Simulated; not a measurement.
# Local environments in twisted Ti2CO2 MXene bilayer, 38.21° (70 atoms)

The cell holds 70 atoms: 14 C, 28 Ti and 28 O. Cell: a = 8.017 Å, b = 8.017 Å, c = 25.590 Å, α = 90.0°, β = 90.0°, γ = 120.0°. It derives from Ti2CO2 (Ti2CO2 MXene). Ti2CO2 MXene (a = 3.03 Å) under Ti2CO2 MXene (a = 3.03 Å), bilayer, commensurate cell of 7 unit cells a layer, twist 38.21 deg; facing planes 2.71 Å apart; 14 Å of vacuum; layers as built, displaced by a Gaussian of 0.01 Å. Regions: layer 1, 35 atoms (7 C, 14 Ti and 14 O); layer 2, 35 atoms (7 C, 14 Ti and 14 O). Vacuum lies along c.

Method: Kohn-Sham DFT, PBE+D3(BJ), PAW (set soft_2), plane waves (cutoff 420 eV, k-mesh 3×3×1, fermi-dirac smearing of 0.025 eV), at the geometry as built.

The whole cell was solved; only parts of it are printed.

Local excerpt of 34 atoms (numbers count through the whole input) about Ti32, which bears the longest force; x, y, z are measured from there.

```
atom      x      y      z  distance (Å)  bonds  Löwdin charge (e)      Fx      Fy  Fz (eV/Å)
Ti32   0.00   0.00   0.00          0.00      6               1.13  -0.511  -0.230     -0.386
 O34   1.12  -1.32   0.90          1.95      3              -0.60   0.260  -0.082     -0.083
  O4   0.57   1.65   0.91          1.97      3              -0.60  -0.008   0.001     -0.204
 O24  -1.74  -0.35   0.89          1.99      3              -0.61   0.206  -0.011     -0.189
  C1  -1.15   1.29  -1.32          2.18      6              -0.90  -0.068   0.255     -0.046
 C11   1.71   0.32  -1.34          2.19      6              -0.90  -0.052  -0.124      0.317
 C31  -0.58  -1.67  -1.33          2.21      6              -0.90   0.059   0.087      0.128
Ti12   2.26   1.98  -0.02          3.00      6               1.12   0.425  -0.018     -0.105
 Ti2  -0.58   2.96  -0.01          3.02      6               1.12  -0.376  -0.179     -0.217
Ti27   0.56  -2.97   0.00          3.03      6               1.13  -0.191  -0.264     -0.272
 Ti7   2.85  -1.02   0.01          3.03      6               1.13   0.044   0.231     -0.185
Ti22  -2.88   0.97  -0.01          3.04      6               1.13   0.129   0.100     -0.028
Ti17  -2.33  -2.01  -0.01          3.08      6               1.12   0.535   0.304     -0.102
 Ti3   0.55   1.62  -2.65          3.15      6               1.13   0.056   0.153      0.251
Ti33   1.13  -1.34  -2.64          3.17      6               1.13  -0.065   0.018      0.350
Ti23  -1.75  -0.34  -2.65          3.19      6               1.14   0.182  -0.101      0.424
 O35  -0.01  -0.01  -3.54          3.54      3              -0.60  -0.002  -0.070     -0.057
 O14   3.42   0.64   0.90          3.59      3              -0.61  -0.105   0.049     -0.135
 O29  -2.30   2.62   0.88          3.60      3              -0.61  -0.052   0.052     -0.115
 O19  -1.14  -3.32   0.90          3.62      3              -0.61  -0.233  -0.041     -0.104
 C16   1.12   3.30  -1.33          3.73      6              -0.90   0.136  -0.040      0.211
 C21  -3.45  -0.67  -1.31          3.75      6              -0.90  -0.103  -0.188     -0.242
  C6   2.28  -2.68  -1.33          3.76      6              -0.91   0.048   0.307      0.110
 O50   0.55   0.97   3.61          3.78      3              -0.60   0.097   0.090      0.187
 O70   0.00  -1.99   3.60          4.12      3              -0.61  -0.259   0.000      0.426
 O65  -2.30  -0.01   3.61          4.28      3              -0.60  -0.115   0.019      0.289
Ti13   3.41   0.64  -2.62          4.35      6               1.13  -0.053   0.176      0.107
Ti28  -2.31   2.63  -2.64          4.39      6               1.13   0.078  -0.142      0.340
Ti18  -1.14  -3.32  -2.63          4.39      6               1.13  -0.151   0.100      0.241
Ti68  -0.59  -0.34   4.52          4.57      6               1.13   0.220  -0.242     -0.216
  O5  -0.58   2.95  -3.53          4.64      3              -0.61  -0.070   0.141     -0.049
 O15   2.28   1.98  -3.53          4.65      3              -0.61  -0.007  -0.184     -0.014
 O10   2.85  -1.02  -3.54          4.65      3              -0.61   0.080   0.059      0.058
 O20  -2.28  -1.98  -3.54          4.66      3              -0.61  -0.288  -0.169      0.061
```

The column of bonds counts only the pairs O-Ti within 2.64 Å, Ti-C within 2.64 Å; other neighbours, such as metal atoms beside each other in a compound, aren't counted, and periodic images can show an atom twice.

Local excerpt of 34 atoms (numbers count through the whole input) about Ti38, picked at random; x, y, z are measured from there.

```
atom      x      y      z  distance (Å)  bonds  Löwdin charge (e)      Fx      Fy  Fz (eV/Å)
Ti38   0.00   0.00   0.00          0.00      6               1.13   0.586   0.323      0.015
 O40   0.58  -1.61  -0.91          1.94      3              -0.60  -0.007  -0.195      0.161
 O45  -1.70   0.37  -0.90          1.96      3              -0.59  -0.047  -0.187      0.057
 O70   1.17   1.35  -0.91          2.00      3              -0.61  -0.259   0.000      0.426
 C46  -1.12  -1.32   1.32          2.17      6              -0.90  -0.241   0.253     -0.124
 C36   1.73  -0.31   1.32          2.20      6              -0.90  -0.087   0.006      0.172
 C41  -0.56   1.68   1.32          2.21      6              -0.90  -0.161  -0.081      0.028
Ti48  -2.83  -0.97   0.01          2.99      6               1.12  -0.541  -0.172     -0.083
Ti53  -0.55  -2.96   0.01          3.01      6               1.12  -0.135  -0.170     -0.069
Ti43  -2.27   1.99   0.02          3.02      6               1.12  -0.101   0.250     -0.126
Ti63   2.29  -1.97   0.02          3.02      6               1.12   0.290   0.379     -0.163
Ti68   0.58   3.00   0.02          3.06      6               1.13   0.220  -0.242     -0.216
Ti58   2.89   1.02   0.02          3.06      6               1.12  -0.307  -0.213     -0.400
Ti42  -1.70   0.36   2.63          3.15      6               1.13  -0.011  -0.136     -0.151
Ti67   1.15   1.34   2.63          3.16      6               1.13   0.165  -0.052     -0.315
Ti37   0.59  -1.64   2.64          3.17      6               1.13  -0.269   0.019     -0.292
 O39   0.00   0.01   3.53          3.53      3              -0.61   0.072   0.155      0.053
 O50  -2.29  -2.63  -0.89          3.60      3              -0.60   0.097   0.090      0.187
 O19   0.03   0.02  -3.61          3.61      3              -0.61  -0.233  -0.041     -0.104
 O60   3.45  -0.63  -0.91          3.62      3              -0.61   0.215  -0.095      0.474
 O65  -1.13   3.33  -0.90          3.63      3              -0.60  -0.115   0.019      0.289
 C51   1.15  -3.25   1.33          3.70      6              -0.91   0.037  -0.434     -0.139
 C56  -3.42   0.69   1.31          3.73      6              -0.91   0.215   0.012      0.329
 C66   2.32   2.66   1.30          3.76      6              -0.90  -0.132   0.191      0.270
Ti47  -2.27  -2.62   2.62          4.34      6               1.13   0.095  -0.125     -0.072
Ti57   3.44  -0.65   2.64          4.39      6               1.14   0.035   0.161     -0.410
Ti62  -1.14   3.33   2.62          4.39      6               1.13   0.135  -0.138     -0.198
 O64   2.30  -1.96   3.53          4.65      3              -0.60   0.066  -0.025      0.207
 O49  -2.85  -0.98   3.54          4.65      3              -0.61   0.027   0.097     -0.132
 O54  -0.57  -2.96   3.54          4.65      3              -0.61   0.107  -0.017     -0.177
 O69   0.57   3.00   3.52          4.65      3              -0.61   0.086   0.035      0.080
 O59   2.87   1.02   3.52          4.66      3              -0.61   0.068  -0.051      0.069
 O44  -2.27   2.01   3.54          4.67      3              -0.61  -0.026  -0.030     -0.193
  O4  -2.27  -1.95  -3.60          4.68      3              -0.60  -0.008   0.001     -0.204
```

The column of bonds counts only the pairs O-Ti within 2.64 Å, Ti-C within 2.64 Å; other neighbours, such as metal atoms beside each other in a compound, aren't counted, and periodic images can show an atom twice.

Length of the force by element:

```
element  coordination  atoms  mean length of the force (eV/Å)  spread   least   most
      C           all     14                            0.277   0.103   0.105  0.458
      O           all     28                            0.233   0.110  0.0904  0.529
     Ti           all     28                            0.380   0.151  0.0835  0.680
```

Löwdin charges by element (they lack the spilled electrons, 0.028 e an atom on average):

```
element  coordination  atoms  mean charge (e)  spread   least    most
      C           all     14           -0.904  0.0017  -0.906  -0.901
      O           all     28           -0.606  0.0049  -0.613  -0.594
     Ti           all     28             1.13  0.0048    1.12    1.14
```

The main run has no spin polarisation, so moments on Ti can't form in it, and no Hubbard term. The Löwdin charges lack the electrons that the projection spills, 0.028 e an atom on average.

Run time: 1.8 min on 4 threads of Intel Xeon Platinum 8559C (Emerald Rapids), shared host (SCF and DOS, PBE+D3(BJ), Ti2CO2, 70 atoms, k-mesh 3×3×1, cutoff 420 eV).

[Logs are printed without paths, hosts, clocks, repeated set-up lines and the standing remarks that a program may print on its own settings, such as how far it seeks lower states.]

[Hosts, paths, dates, database ids (printed as entryN), source tags and the programs' standing remarks are cut or masked in the printed files.]
